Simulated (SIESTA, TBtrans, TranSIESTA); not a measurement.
# Green-function transport: 7 atomic layers of ZnSe(001), Se-terminated, between Ag(100) leads (relaxed at zero bias, lead layers held), part 3 of 4

Aim: how much does the transmission of 7 atomic layers of ZnSe(001), Se-terminated, between Ag(100) leads (relaxed at zero bias, lead layers held) hang on the level of theory, and what does each level cost? The current runs along the third cell vector; the first and last atoms are layers of the leads.

SIESTA 5.4.2, TranSIESTA 5.4.2 and TBtrans 5.4.2; PBE, numerical atomic orbitals (DZP), PseudoDojo norm-conserving files converted to PSML; other levels are named step by step (the session's first sound run).

So far, transmission at the Fermi level: step 5 (T(E) at 0 V) 0.0148. Also open channels of the lead: step 5 1.84.

## (6) Self-consistent junction, 0 V, case periodic cell

This step: PBE, numerical atomic orbitals (DZP), PseudoDojo norm-conserving files converted to PSML; periodic run of the junction (SIESTA 5.4.2).

Changed here: periodic cell. A periodic run needs no contour and no self-energies in its cycle; at zero bias it agrees with the open one where the leads screen well.

Contents of DEV.fdf:

```
SystemLabel DEV
NumberOfAtoms 33
NumberOfSpecies 3
%block ChemicalSpeciesLabel
  1 47 Ag
  2 34 Se
  3 30 Zn
%endblock ChemicalSpeciesLabel
LatticeConstant 1.0 Ang
%block LatticeVectors
  4.150000 0.000000 0.000000
  0.000000 4.150000 0.000000
  0.000000 0.000000 36.883981
%endblock LatticeVectors
AtomicCoordinatesFormat Ang
%block AtomicCoordinatesAndAtomicSpecies
  0.000000 0.000000 1.037500 1
  2.075000 2.075000 1.037500 1
  2.075000 0.000000 3.112500 1
  0.000000 2.075000 3.112500 1
  0.000000 0.000000 5.187500 1
  2.075000 2.075000 5.187500 1
  2.075000 0.000000 7.262500 1
  0.000000 2.075000 7.262500 1
  0.000000 -0.000000 9.334108 1
  2.075000 2.075000 9.323414 1
  2.075000 -0.000000 11.297720 1
  0.000000 2.075000 11.428636 1
  -0.000000 0.000000 13.228227 2
  2.075000 -0.000000 14.646314 3
  2.075000 2.075000 16.024069 2
  0.000000 2.075000 17.403095 3
  0.000000 -0.000000 18.782281 2
  2.075000 -0.000000 20.155118 3
  2.075000 2.075000 21.576282 2
  2.075000 -0.000000 23.510236 1
  -0.000000 2.075000 23.383666 1
  -0.000000 -0.000000 25.489825 1
  2.075000 2.075000 25.480348 1
  2.075000 0.000000 27.561249 1
  -0.000000 2.075000 27.559191 1
  0.000000 0.000000 29.621481 1
  2.075000 2.075000 29.621481 1
  2.075000 0.000000 31.696481 1
  0.000000 2.075000 31.696481 1
  0.000000 0.000000 33.771481 1
  2.075000 2.075000 33.771481 1
  2.075000 0.000000 35.846481 1
  0.000000 2.075000 35.846481 1
%endblock AtomicCoordinatesAndAtomicSpecies
XC.Functional GGA
XC.Authors PBE
PAO.BasisSize DZP
PAO.EnergyShift 0.01 Ry
PAO.SplitNorm 0.15
Mesh.Cutoff 300 Ry
ElectronicTemperature 300 K
Spin non-polarized
MaxSCFIterations 200
SCF.MustConverge true
SCF.DM.Tolerance 0.0001
SCF.H.Tolerance 0.001 eV
SCF.Mixer.Method Pulay
SCF.Mixer.Weight 0.05
SCF.Mixer.History 10
WriteMullikenPop 1
%block kgrid.MonkhorstPack
  6 0 0 0.0
  0 6 0 0.0
  0 0 2 0.0
%endblock kgrid.MonkhorstPack
%block TS.Elecs
  Left
  Right
%endblock TS.Elecs
%block TS.Elec.Left
  HS ELEC.TSHS
  DM-init bulk
  chemical-potential Left
  semi-inf-direction -A3
  electrode-position 1
  bulk true
  Eta 0.0001 eV
  Out-of-core true
  tbt.Out-of-core false
%endblock TS.Elec.Left
%block TS.Elec.Right
  HS ELEC.TSHS
  DM-init bulk
  chemical-potential Right
  semi-inf-direction +A3
  electrode-position end -1
  bulk true
  Eta 0.0001 eV
  Out-of-core true
  tbt.Out-of-core false
%endblock TS.Elec.Right
%block TS.ChemPots
  Left
  Right
%endblock TS.ChemPots
%block TS.ChemPot.Left
  mu V/2
  contour.eq
    begin
      C-Left
      T-Left
    end
%endblock TS.ChemPot.Left
%block TS.Contour.C-Left
  part circle
  from -150.0 eV + V/2 to -10 kT + V/2
  points 40
  method g-legendre
%endblock TS.Contour.C-Left
%block TS.Contour.T-Left
  part tail
  from prev to inf
  points 10
  method g-fermi
%endblock TS.Contour.T-Left
%block TS.ChemPot.Right
  mu -V/2
  contour.eq
    begin
      C-Right
      T-Right
    end
%endblock TS.ChemPot.Right
%block TS.Contour.C-Right
  part circle
  from -150.0 eV - V/2 to -10 kT - V/2
  points 40
  method g-legendre
%endblock TS.Contour.C-Right
%block TS.Contour.T-Right
  part tail
  from prev to inf
  points 10
  method g-fermi
%endblock TS.Contour.T-Right
TS.Elecs.Neglect.Principal true
TS.Contours.Eq.Pole 2.5 eV
%block TS.Contours.nEq
  neq
%endblock TS.Contours.nEq
%block TS.Contour.nEq.neq
  part line
  from -|V|/2 - 5 kT to |V|/2 + 5 kT
  delta 0.02 eV
  method mid-rule
%endblock TS.Contour.nEq.neq
Diag.ParallelOverK true
SaveElectrostaticPotential true
DM.UseSaveDM true
SolutionMethod diagon
TS.HS.Save true
```

On the command line:

```bash
$ OMP_NUM_THREADS=1 mpirun -n 4 siesta DEV.fdf > periodic.scf0.out
```

The log of the run:

```text
[...]
initatomlists: Number of atoms, orbitals, and projectors:     33   623   594
siesta: k-grid: Number of k-points = 46
Attempting to read DM from file... Failed...
InitMesh: MESH = 48 x 48 x 400 = 921600
[...]
iscf     Eharris(eV)        E_KS(eV)     FreeEng(eV)     dDmax    Ef(eV) dHmax(eV)
[...]
scf:   23  -139897.044537  -139897.044536  -139897.067484  0.000148 -2.266637  0.002461
   scf:   24  -139897.044536  -139897.044536  -139897.067485  0.000052 -2.266703  0.002272
   scf:   25  -139897.044535  -139897.044536  -139897.067486  0.000047 -2.266791  0.001377
   scf:   26  -139897.044534  -139897.044535  -139897.067486  0.000055 -2.266898  0.000770
[...]
SCF Convergence by DM+H criterion
max |DM_out - DM_in|         :     0.0000545923
max |H_out - H_in|      (eV) :     0.0007702587
SCF cycle converged after 26 iterations
siesta:         Total = -139897.044535
siesta:         Fermi =      -2.266898
Job completed
```

Elapsed: 5.7 min, on 4 MPI ranks of Arm Neoverse V1, shared host; peak memory 1.4 GiB.

Counted from each run's Fermi level, the end layer's on-site energies lie 0.026 eV from those of the bulk electrode, a small step on average.

## (7) T(E) at 0 V, case periodic cell

This step: PBE, numerical atomic orbitals (DZP), PseudoDojo norm-conserving files converted to PSML; Hamiltonian of the periodic cell between leads' self-energies (TBtrans 5.4.2).

Contents of TBT.fdf:

```
TS.Voltage 0 eV
TBT.HS DEV.TSHS
%block TBT.k
  12 0 0 0.0
  0 12 0 0.0
  0 0 1 0.0
%endblock TBT.k
%block TBT.Contour.line
  from -0.62 eV to 0.62 eV
  delta 0.04 eV
  method mid-rule
%endblock TBT.Contour.line
TBT.T.Bulk true
TBT.DOS.Gf true
TBT.T.Eig 0
TBT.Elecs.Eta 0.0001 eV
%include DEV.fdf
```

On the command line:

```bash
$ OMP_NUM_THREADS=1 mpirun -n 4 tbtrans TBT.fdf > periodic.tbt0.out
```

The log of the run:

```text
[set-up: chosen lines alone; mixer, timer, moment and ruler lines and repeats of a warning are left out throughout]
                           *  WELCOME TO TBtrans  *
reinit: Reading from file TBT.fdf
reinit: System Label: DEV
tbt: Number of transport k-points = 74
tbt: Electronic temperature (reference)             =  300.0000 K
tbt: No applied bias
tbt:           >> Electrodes <<
tbt: >> Left
tbt:   Chemical shift                               =    0.000000 eV
tbt:   Electronic temperature                       =  300.000000 K
[...]
tbt:   Electronic temperature                       =  300.000000 K
tbt:   Electrode self-energy imaginary Eta          =  0.1000E-03 eV
ts:              >> TBtrans contour <<
 Left principal cell is perfect!
 Right principal cell is perfect!
Region (17): [A]-device
  [ 9 -- 25 ]
  [ 1 -- 8 ]
  [ 9 -- 14 ]
  [ 26 -- 33 ]
  [ 19 -- 25 ]
Region (4): [TRI] device region
tbt: [memory] sum of electrode and sparse: 11.382 MB
tbt: Estimated file size of DEV.TBT.nc: 5.487 MB
[...]
Currents (ensure entire Fermi function window):
Left -> Right, V [V] / I [A]:  0.00000     V /  0.00000     A
Left -> Right, V [V] / P [W]:  0.00000     V /  0.00000     W
```

Run time: 3.9 min. Hardware: 4 MPI ranks; peak memory 0.22 GiB.

One spin. Table of transmission by energy, zero at the Fermi level:

energy (eV), transmission and a bar from the least value:
```
   -0.600     0.0367 ##############################
   -0.560     0.0244 #############
   -0.480     0.0204 ########
   -0.440     0.0193 ######
   -0.360     0.0178 ####
   -0.320     0.0172 ###
   -0.240     0.0163 ##
   -0.200     0.0159 ##
   -0.160     0.0156 #
   -0.080     0.0152 #
   -0.040     0.0150 
    0.000     0.0149 
    0.040     0.0148 
    0.080     0.0148 
    0.160     0.0148 
    0.200     0.0152 #
    0.240     0.0155 #
    0.320     0.0161 ##
    0.360     0.0167 ###
    0.440     0.0178 ####
    0.480     0.0184 #####
    0.560     0.0199 #######
    0.600     0.0208 ########
```

The conductance is 0.0149 G0, within 0.5 % of that of the case PBE, DZP. Per area that is a resistance of 0.149 Ω µm².

## (8) Self-consistent junction, 0 V, case basis SZP, periodic cell

This step: PBE, numerical atomic orbitals (SZP), PseudoDojo norm-conserving files converted to PSML; periodic run of the junction (SIESTA 5.4.2).

Changed here: basis SZP, periodic cell. A smaller basis is cheaper as a rule and a larger one more complete; the conductance shows what that is worth. The electrode was run again at this level first.

Edit DEV.fdf of step 6 so:

```diff
@@ -52,3 +52,3 @@
 XC.Authors PBE
-PAO.BasisSize DZP
+PAO.BasisSize SZP
 PAO.EnergyShift 0.01 Ry
```

On the command line:

```bash
$ OMP_NUM_THREADS=1 mpirun -n 4 siesta DEV.fdf > szp.scf0.out
```

The log of the run:

```text
[...]
initatomlists: Number of atoms, orbitals, and projectors:     33   433   594
siesta: k-grid: Number of k-points = 46
Attempting to read DM from file... Failed...
InitMesh: MESH = 48 x 48 x 400 = 921600
[...]
iscf     Eharris(eV)        E_KS(eV)     FreeEng(eV)     dDmax    Ef(eV) dHmax(eV)
[...]
scf:   23  -139888.179004  -139888.179004  -139888.199352  0.000061 -2.221232  0.002692
   scf:   24  -139888.179004  -139888.179004  -139888.199352  0.000044 -2.221301  0.002611
   scf:   25  -139888.179003  -139888.179003  -139888.199353  0.000045 -2.221439  0.001469
   scf:   26  -139888.179002  -139888.179003  -139888.199353  0.000055 -2.221614  0.000638
[...]
SCF Convergence by DM+H criterion
max |DM_out - DM_in|         :     0.0000553534
max |H_out - H_in|      (eV) :     0.0006376100
SCF cycle converged after 26 iterations
siesta:         Total = -139888.179003
siesta:         Fermi =      -2.221614
Job completed
```

Elapsed: 2.4 min, on 4 MPI ranks; peak memory 1.1 GiB.

Counted from each run's Fermi level, the end layer's on-site energies lie 0.018 eV from those of the bulk electrode, a small step on average.

## (9) T(E) at 0 V, case basis SZP, periodic cell

This step: PBE, numerical atomic orbitals (SZP), PseudoDojo norm-conserving files converted to PSML; Hamiltonian of the periodic cell between leads' self-energies (TBtrans 5.4.2).

TBT.fdf is that of step 7.

On the command line:

```bash
$ OMP_NUM_THREADS=1 mpirun -n 4 tbtrans TBT.fdf > szp.tbt0.out
```

The log of the run:

```text
[set-up: chosen lines alone; mixer, timer, moment and ruler lines and repeats of a warning are left out throughout]
                           *  WELCOME TO TBtrans  *
reinit: Reading from file TBT.fdf
reinit: System Label: DEV
tbt: Number of transport k-points = 74
tbt: Electronic temperature (reference)             =  300.0000 K
tbt: No applied bias
tbt:           >> Electrodes <<
tbt: >> Left
tbt:   Chemical shift                               =    0.000000 eV
tbt:   Electronic temperature                       =  300.000000 K
[...]
tbt:   Electronic temperature                       =  300.000000 K
tbt:   Electrode self-energy imaginary Eta          =  0.1000E-03 eV
ts:              >> TBtrans contour <<
 Left principal cell is perfect!
 Right principal cell is perfect!
Region (17): [A]-device
  [ 9 -- 25 ]
  [ 1 -- 8 ]
  [ 9 -- 14 ]
  [ 26 -- 33 ]
  [ 19 -- 25 ]
Region (3): [TRI] device region
tbt: [memory] sum of electrode and sparse: 6.995 MB
tbt: Estimated file size of DEV.TBT.nc: 3.823 MB
[...]
Currents (ensure entire Fermi function window):
Left -> Right, V [V] / I [A]:  0.00000     V /  0.00000     A
Left -> Right, V [V] / P [W]:  0.00000     V /  0.00000     W
```

Elapsed: 84 s, on 4 MPI ranks; peak memory 0.2 GiB.

One spin. Transmission against energy, zero at the Fermi level:

| energy (eV) | transmission |
| --- | --- |
| -0.600 | 0.0171 |
| -0.560 | 0.0152 |
| -0.480 | 0.0130 |
| -0.440 | 0.0122 |
| -0.360 | 0.0111 |
| -0.320 | 0.0106 |
| -0.240 | 0.00982 |
| -0.200 | 0.00950 |
| -0.160 | 0.00920 |
| -0.080 | 0.00871 |
| -0.040 | 0.00850 |
| 0.000 | 0.00831 |
| 0.040 | 0.00815 |
| 0.080 | 0.00800 |
| 0.160 | 0.00777 |
| 0.200 | 0.00769 |
| 0.240 | 0.00768 |
| 0.320 | 0.00764 |
| 0.360 | 0.00764 |
| 0.440 | 0.00765 |
| 0.480 | 0.00770 |
| 0.560 | 0.00784 |
| 0.600 | 0.00793 |

The conductance is 0.00833 G0, 0.56 times that of the case PBE, DZP. The thermopower is positive, since T(E) falls through the Fermi level. By hand: Mott's formula S = −(π²k²T/3e) d ln T/dE has the factor 7.33 µV/K × eV at 300 K; T(−0.05 eV) = 0.008551 and T(+0.05 eV) = 0.008112 give a slope of -0.527 per eV and S ≈ 3.86 µV/K, against 3.88 from the full integral. Per area that is a resistance of 0.267 Ω µm².

## (10) The junction at zero bias, case functional LDA, periodic cell

This step: LDA, numerical atomic orbitals (DZP), PseudoDojo norm-conserving files converted to PSML; periodic run of the junction (SIESTA 5.4.2).

Changed here: functional LDA, periodic cell. The functional moves the levels of the channel against the Fermi level. The electrode was run again at this level first.

Edit DEV.fdf of step 8 so:

```diff
@@ -50,5 +50,5 @@
 %endblock AtomicCoordinatesAndAtomicSpecies
-XC.Functional GGA
-XC.Authors PBE
-PAO.BasisSize SZP
+XC.Functional LDA
+XC.Authors PW92
+PAO.BasisSize DZP
 PAO.EnergyShift 0.01 Ry
```

On the command line:

```bash
$ OMP_NUM_THREADS=1 mpirun -n 4 siesta DEV.fdf > lda.scf0.out
```

The log of the run:

```text
[...]
initatomlists: Number of atoms, orbitals, and projectors:     33   623   594
siesta: k-grid: Number of k-points = 46
Attempting to read DM from file... Failed...
InitMesh: MESH = 48 x 48 x 400 = 921600
[...]
iscf     Eharris(eV)        E_KS(eV)     FreeEng(eV)     dDmax    Ef(eV) dHmax(eV)
[...]
scf:   25  -139855.599628  -139855.599628  -139855.623317  0.000177 -2.671163  0.002266
   scf:   26  -139855.599627  -139855.599627  -139855.623317  0.000022 -2.671194  0.002194
   scf:   27  -139855.599625  -139855.599626  -139855.623317  0.000061 -2.671389  0.001008
   scf:   28  -139855.599626  -139855.599626  -139855.623318  0.000029 -2.671410  0.000809
[...]
SCF Convergence by DM+H criterion
max |DM_out - DM_in|         :     0.0000286024
max |H_out - H_in|      (eV) :     0.0008093776
SCF cycle converged after 28 iterations
siesta:         Total = -139855.599626
siesta:         Fermi =      -2.671410
Job completed
```

The job ended after 6.2 min (4 MPI ranks; peak memory 1.3 GiB).

Counted from each run's Fermi level, the end layer's on-site energies lie 0.029 eV from those of the bulk electrode, a small step on average. The largest force on an atom between the electrode layers is 0.33 eV/Å.

## (11) T(E) at 0 V, case functional LDA, periodic cell

This step: LDA, numerical atomic orbitals (DZP), PseudoDojo norm-conserving files converted to PSML; Hamiltonian of the periodic cell between leads' self-energies (TBtrans 5.4.2).

TBT.fdf is that of step 9.

On the command line:

```bash
$ OMP_NUM_THREADS=1 mpirun -n 4 tbtrans TBT.fdf > lda.tbt0.out
```

The log of the run:

```text
[set-up: chosen lines alone; mixer, timer, moment and ruler lines and repeats of a warning are left out throughout]
                           *  WELCOME TO TBtrans  *
reinit: Reading from file TBT.fdf
reinit: System Label: DEV
tbt: Number of transport k-points = 74
tbt: Electronic temperature (reference)             =  300.0000 K
tbt: No applied bias
tbt:           >> Electrodes <<
tbt: >> Left
tbt:   Chemical shift                               =    0.000000 eV
tbt:   Electronic temperature                       =  300.000000 K
[...]
tbt:   Electronic temperature                       =  300.000000 K
tbt:   Electrode self-energy imaginary Eta          =  0.1000E-03 eV
ts:              >> TBtrans contour <<
 Left principal cell is perfect!
 Right principal cell is perfect!
Region (17): [A]-device
  [ 9 -- 25 ]
  [ 1 -- 8 ]
  [ 9 -- 14 ]
  [ 26 -- 33 ]
  [ 19 -- 25 ]
Region (4): [TRI] device region
tbt: [memory] sum of electrode and sparse: 10.865 MB
tbt: Estimated file size of DEV.TBT.nc: 5.487 MB
[...]
Currents (ensure entire Fermi function window):
Left -> Right, V [V] / I [A]:  0.00000     V /  0.00000     A
Left -> Right, V [V] / P [W]:  0.00000     V /  0.00000     W
```

Wall time 4 min (4 MPI ranks); peak memory 0.22 GiB.

One spin. Table of transmission by energy, zero at the Fermi level:

energy (eV), transmission and a bar from the least value:
```
   -0.600     0.0297 ##########
   -0.560     0.0338 ##############
   -0.520     0.0496 ##############################
   -0.480     0.0301 ###########
   -0.440     0.0266 #######
   -0.400     0.0249 #####
   -0.360     0.0237 ####
   -0.320     0.0228 ###
   -0.280     0.0221 ###
   -0.240     0.0215 ##
   -0.200     0.0210 #
   -0.160     0.0206 #
   -0.120     0.0203 #
   -0.080     0.0200 
   -0.040     0.0198 
    0.000     0.0197 
    0.040     0.0196 
    0.080     0.0196 
    0.120     0.0196 
    0.160     0.0201 
    0.200     0.0204 #
    0.240     0.0208 #
    0.280     0.0212 ##
    0.320     0.0219 ##
    0.360     0.0226 ###
    0.400     0.0233 ####
    0.440     0.0241 #####
    0.480     0.0250 #####
    0.520     0.0260 ######
    0.560     0.0272 ########
    0.600     0.0284 #########
```

The conductance is 0.0197 G0, 33 % over that of the case PBE, DZP. Per area that is a resistance of 0.113 Ω µm².

## (12) The junction at zero bias

This step: PBE, numerical atomic orbitals (DZP), PseudoDojo norm-conserving files converted to PSML; periodic run of the junction (SIESTA 5.4.2).

 The transverse mesh named in this case acts in the transmission step alone.

Edit DEV.fdf of step 10 so:

```diff
@@ -50,4 +50,4 @@
 %endblock AtomicCoordinatesAndAtomicSpecies
-XC.Functional LDA
-XC.Authors PW92
+XC.Functional GGA
+XC.Authors PBE
 PAO.BasisSize DZP
```

On the command line:

```bash
$ OMP_NUM_THREADS=1 mpirun -n 4 siesta DEV.fdf > dense.scf0.out
```

The log of the run:

```text
[...]
initatomlists: Number of atoms, orbitals, and projectors:     33   623   594
siesta: k-grid: Number of k-points = 46
Attempting to read DM from file... Failed...
InitMesh: MESH = 48 x 48 x 400 = 921600
[...]
iscf     Eharris(eV)        E_KS(eV)     FreeEng(eV)     dDmax    Ef(eV) dHmax(eV)
[...]
scf:   23  -139897.044537  -139897.044536  -139897.067484  0.000148 -2.266637  0.002461
   scf:   24  -139897.044536  -139897.044536  -139897.067485  0.000052 -2.266703  0.002272
   scf:   25  -139897.044535  -139897.044536  -139897.067486  0.000047 -2.266791  0.001377
   scf:   26  -139897.044534  -139897.044535  -139897.067486  0.000055 -2.266898  0.000770
[...]
SCF Convergence by DM+H criterion
max |DM_out - DM_in|         :     0.0000545923
max |H_out - H_in|      (eV) :     0.0007702587
SCF cycle converged after 26 iterations
siesta:         Total = -139897.044535
siesta:         Fermi =      -2.266898
Job completed
```

Wall time 5.7 min (4 MPI ranks); peak memory 1.4 GiB.

Counted from each run's Fermi level, the end layer's on-site energies lie 0.026 eV from those of the bulk electrode, a small step on average.

(Part 3 of 4 ends here.)

[Logs are printed without paths, hosts, clocks, repeated set-up lines and the standing remarks that a program may print on its own settings, such as how far it seeks lower states.]

[Hosts, paths, dates, database ids (printed as entryN), source tags and the programs' standing remarks are cut or masked in the printed files.]

[The hand estimate by Mott's formula is printed only where it lies within 25 % of the full integral.]
